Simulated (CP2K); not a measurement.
# Core excitations of thiourea

Aim: the absorption lines of gas-phase thiourea (S L₂,₃ and C K edges), atom by atom, and how they depend on functional, basis and the core-level correction.

Program: CP2K 2026.2. Level of theory: linear-response TDDFT with core-valence separation, all-electron GAPW. Results are calculated unless marked as measured.

This is a report of a sequence of runs, with most program output left out.

### Step 1. Set-up

Bond lengths: N1–C2 1.349 Å, C2–N3 1.349 Å, C2–S4 1.650 Å, N1–H5 1.011 Å, N1–H6 1.014 Å, N3–H7 1.011 Å, N3–H8 1.014 Å. Angles: N1–C2–N3 114.3°, N1–C2–S4 122.8°, N3–C2–S4 122.8°, C2–N1–H5 118.3°, C2–N1–H6 116.1°, H5–N1–H6 115.4°, C2–N3–H7 118.3°, C2–N3–H8 116.1°, H7–N3–H8 115.4°.

### Step 2. Relaxing the start structure

The start structure is a rough guess, built from the bonding pattern.

Contents of run.inp:

```
&GLOBAL
  PROJECT mol
  RUN_TYPE GEO_OPT
  PRINT_LEVEL LOW
  PREFERRED_DIAG_LIBRARY SCALAPACK
&END GLOBAL
&MOTION
  &GEO_OPT
    OPTIMIZER BFGS
    MAX_ITER 60
    MAX_FORCE 6.0E-4
    MAX_DR 6.0E-3
    RMS_DR 3.0E-3
  &END GEO_OPT
&END MOTION
&FORCE_EVAL
  &DFT
    BASIS_SET_FILE_NAME BASIS_MOLOPT_UZH
    POTENTIAL_FILE_NAME POTENTIAL_UZH
    CHARGE 0
    &MGRID
      CUTOFF 320
      REL_CUTOFF 40
    &END MGRID
    &SCF
      EPS_SCF 1.0E-6
      MAX_SCF 60
    &END SCF
    &XC
      &XC_FUNCTIONAL PBE
      &END XC_FUNCTIONAL
    &END XC
  &END DFT
  &SUBSYS
    &CELL
      ABC 11 11 11
      PERIODIC XYZ
    &END CELL
    &TOPOLOGY
      &CENTER_COORDINATES
      &END CENTER_COORDINATES
    &END TOPOLOGY
    &COORD
      N     0.980400   -0.501200   -0.392800
      C     0.104100    0.429800    0.036500
      N    -1.115400   -0.056400    0.345500
      S     0.491100    2.028300    0.172100
      H     0.867800   -1.451500   -0.067500
      H     1.939100   -0.192100   -0.507700
      H    -1.434400   -0.888700   -0.131100
      H    -1.832700    0.631800    0.545000
    &END COORD
    &KIND N
      BASIS_SET TZV2P-MOLOPT-PBE-GTH-q5
      POTENTIAL GTH-PBE-q5
    &END KIND
    &KIND C
      BASIS_SET TZV2P-MOLOPT-PBE-GTH-q4
      POTENTIAL GTH-PBE-q4
    &END KIND
    &KIND S
      BASIS_SET TZV2P-MOLOPT-PBE-GTH-q6
      POTENTIAL GTH-PBE-q6
    &END KIND
    &KIND H
      BASIS_SET TZV2P-MOLOPT-PBE-GTH-q1
      POTENTIAL GTH-PBE-q1
    &END KIND
  &END SUBSYS
&END FORCE_EVAL
```

Started as:

```
> OMP_NUM_THREADS=2 cp2k.psmp -i run.inp -o run.out
```

Elapsed: 2.3 min, on 2 threads of Arm Neoverse V2, shared host; peak memory 0.73 GiB.

The optimisation converged. Bond lengths (Å): N1–C2 1.373, C2–N3 1.373, C2–S4 1.665, N–H 1.013 to 1.016.

### Step 3. S L₂,₃ edge, PBEh(45%), aug-cc-pVDZ

One atom of each bonding pattern is excited: S4 (bonded to C).

Contents of run.inp:

```
&GLOBAL
  PROJECT mol
  RUN_TYPE ENERGY
  PRINT_LEVEL LOW
  PREFERRED_DIAG_LIBRARY SCALAPACK
&END GLOBAL
&FORCE_EVAL
  &DFT
    BASIS_SET_FILE_NAME EMSL_BASIS_SETS
    POTENTIAL_FILE_NAME POTENTIAL
    AUTO_BASIS RI_XAS MEDIUM
    CHARGE 0
    &MGRID
      CUTOFF 300
      REL_CUTOFF 50
      NGRIDS 5
    &END MGRID
    &QS
      METHOD GAPW
    &END QS
    &POISSON
      PERIODIC NONE
      PSOLVER WAVELET
    &END POISSON
    &SCF
      SCF_GUESS ATOMIC
      EPS_SCF 1.0E-07
      MAX_SCF 60
    &END SCF
    &RELATIVISTIC
      METHOD ZORA
      ZORA_TYPE MP
      TRANSFORMATION ATOM
    &END RELATIVISTIC
    &XC
      &XC_FUNCTIONAL
        &HYB_GGA_XC_PBEH
          _BETA 0.45
        &END HYB_GGA_XC_PBEH
      &END XC_FUNCTIONAL
      &HF
        FRACTION 0.45
        &MEMORY
          MAX_MEMORY 3000
        &END MEMORY
      &END HF
    &END XC
    &XAS_TDP
      &DONOR_STATES
        DEFINE_EXCITED BY_INDEX
        ATOM_LIST 4
        STATE_TYPES 2p
        N_SEARCH 8
        LOCALIZE
      &END DONOR_STATES
      TAMM_DANCOFF T
      N_EXCITED 16
      EXCITATIONS RCS_SINGLET
      EXCITATIONS RCS_TRIPLET
      SOC
      GRID S 150 200
      &KERNEL
        RI_REGION 3
        &XC_FUNCTIONAL
          &HYB_GGA_XC_PBEH
            _BETA 0.45
          &END HYB_GGA_XC_PBEH
        &END XC_FUNCTIONAL
        &EXACT_EXCHANGE
          FRACTION 0.45
        &END EXACT_EXCHANGE
      &END KERNEL
    &END XAS_TDP
    &LOCALIZE
    &END LOCALIZE
  &END DFT
  &SUBSYS
    &CELL
      ABC 12 12 12
      PERIODIC NONE
    &END CELL
    &TOPOLOGY
      &CENTER_COORDINATES
      &END CENTER_COORDINATES
    &END TOPOLOGY
    &COORD
      N     0.985843   -0.504824   -0.436905
      C     0.109317    0.440582    0.034377
      N    -1.124090   -0.046240    0.388740
      S     0.510375    2.051083    0.165247
      H     0.858906   -1.483453   -0.193728
      H     1.941486   -0.187561   -0.551011
      H    -1.455807   -0.925753    0.003183
      H    -1.826029    0.656167    0.590098
    &END COORD
    &KIND N
      BASIS_SET aug-cc-pVDZ
      POTENTIAL ALL
    &END KIND
    &KIND C
      BASIS_SET aug-cc-pVDZ
      POTENTIAL ALL
    &END KIND
    &KIND S
      BASIS_SET aug-cc-pVDZ
      POTENTIAL ALL
    &END KIND
    &KIND H
      BASIS_SET aug-cc-pVDZ
      POTENTIAL ALL
    &END KIND
  &END SUBSYS
&END FORCE_EVAL
```

Elapsed: 40 s, on 2 threads; peak memory 1.3 GiB; 65 s of CPU time.

132 basis functions. The leading line of an atom is its first one with 35 % of the strongest within 2.5 eV of its lowest line over the strength cut. The first lines with a strength over 0.0003, states within 0.01 eV together:

| atom | energy (eV) | states | strength, one atom |
| --- | --- | --- | --- |
| S4 (bonded to C) | 162.03 | 1 | 0.0005 |
|  | 162.16 | 1 | 0.0004 |
|  | 163.12 | 1 | 0.0004 |
|  | 163.22 | 1 | 0.0003 |
|  | 163.83 | 1 | 0.0028 |
|  | 163.86 | 1 | 0.0015 |
|  | 163.92 | 2 | 0.0025 |

Broadened with Gaussians of full width 0.5 eV, alike atoms added (oscillator strength per eV; rows of zeros left out):

| E (eV) | sum |
| --- | --- |
| 161.75 | 0.001 |
| 162.00 | 0.002 |
| 162.25 | 0.001 |
| 163.00 | 0.001 |
| 163.25 | 0.001 |
| 163.50 | 0.004 |
| 163.75 | 0.012 |
| 164.00 | 0.012 |
| 164.25 | 0.004 |
| 164.50 | 0.002 |
| 164.75 | 0.009 |
| 165.00 | 0.015 |
| 165.25 | 0.007 |
| 165.50 | 0.002 |
| 165.75 | 0.002 |
| 166.00 | 0.006 |
| 166.25 | 0.005 |
| 166.50 | 0.003 |
| 166.75 | 0.003 |
| 167.00 | 0.005 |
| 167.25 | 0.006 |
| 167.50 | 0.004 |
| 167.75 | 0.006 |
| 168.00 | 0.007 |
| 168.25 | 0.005 |
| 168.50 | 0.002 |
| 168.75 | 0.002 |
| 169.00 | 0.004 |

### Step 4. GW2X correction, S L₂,₃ edge

Changed: GW2X switched on. The orbitals of the earlier run with this functional and basis are copied in, so most of the SCF is skipped.

run.inp, as its differences from that of step 3:

```diff
@@ -25,3 +25,3 @@
     &SCF
-      SCF_GUESS ATOMIC
+      SCF_GUESS RESTART
       EPS_SCF 1.0E-07
@@ -72,2 +72,4 @@
       &END KERNEL
+      &GW2X
+      &END GW2X
     &END XAS_TDP
```

The job ended after 16 s (2 threads; peak memory 1.3 GiB; 25 s of CPU time).

The closing ENERGY line (-548.292 Ha) differs from the SCF total energy (-549.614 Ha); it is printed after the GW2X step and isn't used here.

The lowest line over the strength cut lies at 165.24 eV, against 162.03 eV (PBEh(45%), aug-cc-pVDZ).

Core ionisation energies at this level: S4 168.93/169.01/170.11 eV; the 2p½ level lies 1.14 eV above the 2p3/2 pair.

### Step 5. C K edge, PBEh(45%), aug-cc-pVDZ

One atom of each bonding pattern is excited: C2 (bonded to 2 N and S).

run.inp, as its differences from that of step 4:

```diff
@@ -25,3 +25,3 @@
     &SCF
-      SCF_GUESS RESTART
+      SCF_GUESS ATOMIC
       EPS_SCF 1.0E-07
@@ -29,7 +29,2 @@
     &END SCF
-    &RELATIVISTIC
-      METHOD ZORA
-      ZORA_TYPE MP
-      TRANSFORMATION ATOM
-    &END RELATIVISTIC
     &XC
@@ -50,4 +45,4 @@
         DEFINE_EXCITED BY_INDEX
-        ATOM_LIST 4
-        STATE_TYPES 2p
+        ATOM_LIST 2
+        STATE_TYPES 1s
         N_SEARCH 8
@@ -56,7 +51,4 @@
       TAMM_DANCOFF T
-      N_EXCITED 16
-      EXCITATIONS RCS_SINGLET
-      EXCITATIONS RCS_TRIPLET
-      SOC
-      GRID S 150 200
+      N_EXCITED 30
+      GRID C 150 200
       &KERNEL
@@ -72,4 +64,2 @@
       &END KERNEL
-      &GW2X
-      &END GW2X
     &END XAS_TDP
```

The job ended after 38 s (2 threads; peak memory 1.3 GiB).

132 basis functions. The leading line of an atom is its first one with 35 % of the strongest within 2.5 eV of its lowest line over the strength cut. The first lines with a strength over 0.0015, states within 0.01 eV together:

| atom | energy (eV) | states | strength, one atom |
| --- | --- | --- | --- |
| C2 (bonded to 2 N and S) | 283.19 | 1 | 0.0765 |
|  | 288.23 | 1 | 0.0135 |
|  | 288.24 | 1 | 0.0082 |
|  | 288.96 | 1 | 0.0077 |
|  | 289.05 | 1 | 0.0066 |
|  | 289.55 | 1 | 0.0056 |
|  | 290.23 | 1 | 0.0016 |

On this uncorrected scale the thresholds (GW2X ionisation energy less its shift, from the run below) lie at C2 289.6 eV; lines above them are discretised continuum.

Broadened with Gaussians of full width 0.5 eV, alike atoms added (oscillator strength per eV; rows of zeros left out):

| E (eV) | sum |
| --- | --- |
| 282.50 | 0.001 |
| 282.75 | 0.018 |
| 283.00 | 0.098 |
| 283.25 | 0.137 |
| 283.50 | 0.048 |
| 283.75 | 0.004 |
| 287.00 | 0.001 |
| 287.25 | 0.002 |
| 287.50 | 0.002 |
| 287.75 | 0.004 |
| 288.00 | 0.023 |
| 288.25 | 0.040 |
| 288.50 | 0.020 |
| 288.75 | 0.016 |
| 289.00 | 0.027 |
| 289.25 | 0.018 |
| 289.50 | 0.012 |
| 289.75 | 0.007 |
| 290.00 | 0.004 |
| 290.25 | 0.010 |
| 290.50 | 0.024 |
| 290.75 | 0.027 |
| 291.00 | 0.025 |
| 291.25 | 0.023 |
| 291.50 | 0.016 |
| 291.75 | 0.008 |
| 292.00 | 0.014 |
| 292.25 | 0.023 |
| 292.50 | 0.013 |
| 292.75 | 0.007 |
| 293.00 | 0.013 |
| 293.25 | 0.017 |
| 293.50 | 0.022 |
| 293.75 | 0.025 |
| 294.00 | 0.028 |
| 294.25 | 0.030 |
| 294.50 | 0.023 |
| 294.75 | 0.020 |
| 295.00 | 0.010 |
| 295.25 | 0.006 |
| 295.50 | 0.014 |
| 295.75 | 0.013 |
| 296.00 | 0.003 |

### Step 6. GW2X correction, C K edge

Changed: GW2X switched on. The orbitals of the earlier run with this functional and basis are copied in, so most of the SCF is skipped.

run.inp, as its differences from that of step 5:

```diff
@@ -25,3 +25,3 @@
     &SCF
-      SCF_GUESS ATOMIC
+      SCF_GUESS RESTART
       EPS_SCF 1.0E-07
@@ -64,2 +64,4 @@
       &END KERNEL
+      &GW2X
+      &END GW2X
     &END XAS_TDP
```

Run time: 14 s. Hardware: 2 threads; peak memory 1.3 GiB; 22 s of CPU time.

The closing ENERGY line (-546.660 Ha) differs from the SCF total energy (-547.981 Ha); it is printed after the GW2X step and isn't used here.

Against PBEh(45%) in aug-cc-pVDZ, the leading line moves by +5.50 eV, to 288.69 eV.

| atom | GW2X shift (eV) | core ionisation energy (eV) | leading line (eV) | term value (eV) |
| --- | --- | --- | --- | --- |
| C2 | 5.50 | 295.10 | 288.69 | 6.41 |

### Step 7. Another functional, C K edge

Changed: functional from PBEh(45%) to BHandHLYP.

run.inp, as its differences from that of step 5:

```diff
@@ -31,8 +31,7 @@
       &XC_FUNCTIONAL
-        &HYB_GGA_XC_PBEH
-          _BETA 0.45
-        &END HYB_GGA_XC_PBEH
+        &HYB_GGA_XC_BHANDHLYP
+        &END HYB_GGA_XC_BHANDHLYP
       &END XC_FUNCTIONAL
       &HF
-        FRACTION 0.45
+        FRACTION 0.5
         &MEMORY
@@ -56,8 +55,7 @@
         &XC_FUNCTIONAL
-          &HYB_GGA_XC_PBEH
-            _BETA 0.45
-          &END HYB_GGA_XC_PBEH
+          &HYB_GGA_XC_BHANDHLYP
+          &END HYB_GGA_XC_BHANDHLYP
         &END XC_FUNCTIONAL
         &EXACT_EXCHANGE
-          FRACTION 0.45
+          FRACTION 0.5
         &END EXACT_EXCHANGE
```

The job ended after 38 s (2 threads; peak memory 1.3 GiB; 62 s of CPU time).

Against PBEh(45%) in aug-cc-pVDZ, the leading line moves by +1.88 eV, to 285.07 eV; the strength of C2's goes from 0.0765 to 0.0802. The next line of C2 over the strength cut lies 4.39 eV higher, against 5.04.

### Step 8. Another basis, C K edge

Changed: basis from aug-cc-pVDZ to 6-311G**.

run.inp, as its differences from that of step 5:

```diff
@@ -88,3 +88,3 @@
     &KIND N
-      BASIS_SET aug-cc-pVDZ
+      BASIS_SET 6-311G**
       POTENTIAL ALL
@@ -92,3 +92,3 @@
     &KIND C
-      BASIS_SET aug-cc-pVDZ
+      BASIS_SET 6-311G**
       POTENTIAL ALL
@@ -96,3 +96,3 @@
     &KIND S
-      BASIS_SET aug-cc-pVDZ
+      BASIS_SET 6-311G**
       POTENTIAL ALL
@@ -100,3 +100,3 @@
     &KIND H
-      BASIS_SET aug-cc-pVDZ
+      BASIS_SET 6-311G**
       POTENTIAL ALL
```

It took 30 s on 2 threads; peak memory 1.2 GiB; 46 s of CPU time.

Against PBEh(45%) in aug-cc-pVDZ, the leading line moves by -0.21 eV, to 282.98 eV; the strength of C2's goes from 0.0765 to 0.0800. The next line of C2 over the strength cut lies 4.96 eV higher, against 5.04.

| atom | energy (eV) | states | strength, one atom |
| --- | --- | --- | --- |
| C2 (bonded to 2 N and S) | 282.98 | 1 | 0.0800 |
|  | 287.94 | 1 | 0.0071 |
|  | 288.27 | 1 | 0.0177 |
|  | 288.86 | 1 | 0.0253 |

### Step 9. Another basis, S L₂,₃ edge

Changed: basis from aug-cc-pVDZ to pc-2.

run.inp, as its differences from that of step 3:

```diff
@@ -96,3 +96,3 @@
     &KIND N
-      BASIS_SET aug-cc-pVDZ
+      BASIS_SET pc-2
       POTENTIAL ALL
@@ -100,3 +100,3 @@
     &KIND C
-      BASIS_SET aug-cc-pVDZ
+      BASIS_SET pc-2
       POTENTIAL ALL
@@ -104,3 +104,3 @@
     &KIND S
-      BASIS_SET aug-cc-pVDZ
+      BASIS_SET pc-2
       POTENTIAL ALL
@@ -108,3 +108,3 @@
     &KIND H
-      BASIS_SET aug-cc-pVDZ
+      BASIS_SET pc-2
       POTENTIAL ALL
```

It took 48 s on 2 threads; peak memory 1.7 GiB; 81 s of CPU time.

The lowest line over the strength cut lies at 161.46 eV, against 162.03 eV (PBEh(45%), aug-cc-pVDZ).

| atom | energy (eV) | states | strength, one atom |
| --- | --- | --- | --- |
| S4 (bonded to C) | 161.46 | 1 | 0.0014 |
|  | 161.59 | 1 | 0.0010 |
|  | 162.57 | 1 | 0.0011 |
|  | 162.68 | 1 | 0.0006 |

### Step 10. The S L₂,₃ edge level by level

| level | exact exchange (%) | S4 (eV) |
| --- | --- | --- |
| PBEh(45%) | 45 | 162.1 |
| PBEh(45%) + GW2X | 45 | 165.3 |

First maxima of the broadened partial spectra.

### Step 11. The C K edge level by level

| level | exact exchange (%) | C2 (eV) |
| --- | --- | --- |
| PBEh(45%) | 45 | 283.19 |
| BHandHLYP | 50 | 285.07 |
| PBEh(45%) + GW2X | 45 | 288.69 |

Leading lines.

### Step 12. Summary of results

```json
{
 "C 1s ionisation energy, PBEh(45%) + GW2X": "C2 295.10 eV",
 "S L₂,₃ edge, leading lines, PBEh(45%) + GW2X": "S4 167.06 eV",
 "C K edge, leading lines, PBEh(45%) + GW2X": "C2 288.69 eV"
}
```

**Reading.** At the C K edge the leading line of C2 moves from 283.2 eV (PBEh(45%)) to 285.1 eV (BHandHLYP); with GW2X it lies at 288.7 eV (PBEh(45%)). Lines are vertical, at one geometry, with no vibrational structure. GW2X ionisation energies and lines can be off by 1 to 2 eV either way, and a good line position may hide errors that cancel. Rydberg lines, and the discretised continuum above threshold, depend on the basis and the box.

[Logs are printed without paths, hosts, clocks, repeated set-up lines and the standing remarks that a program may print on its own settings, such as how far it seeks lower states.]

[Hosts, paths, dates, database ids (printed as entryN), source tags and the programs' standing remarks are cut or masked in the printed files.]
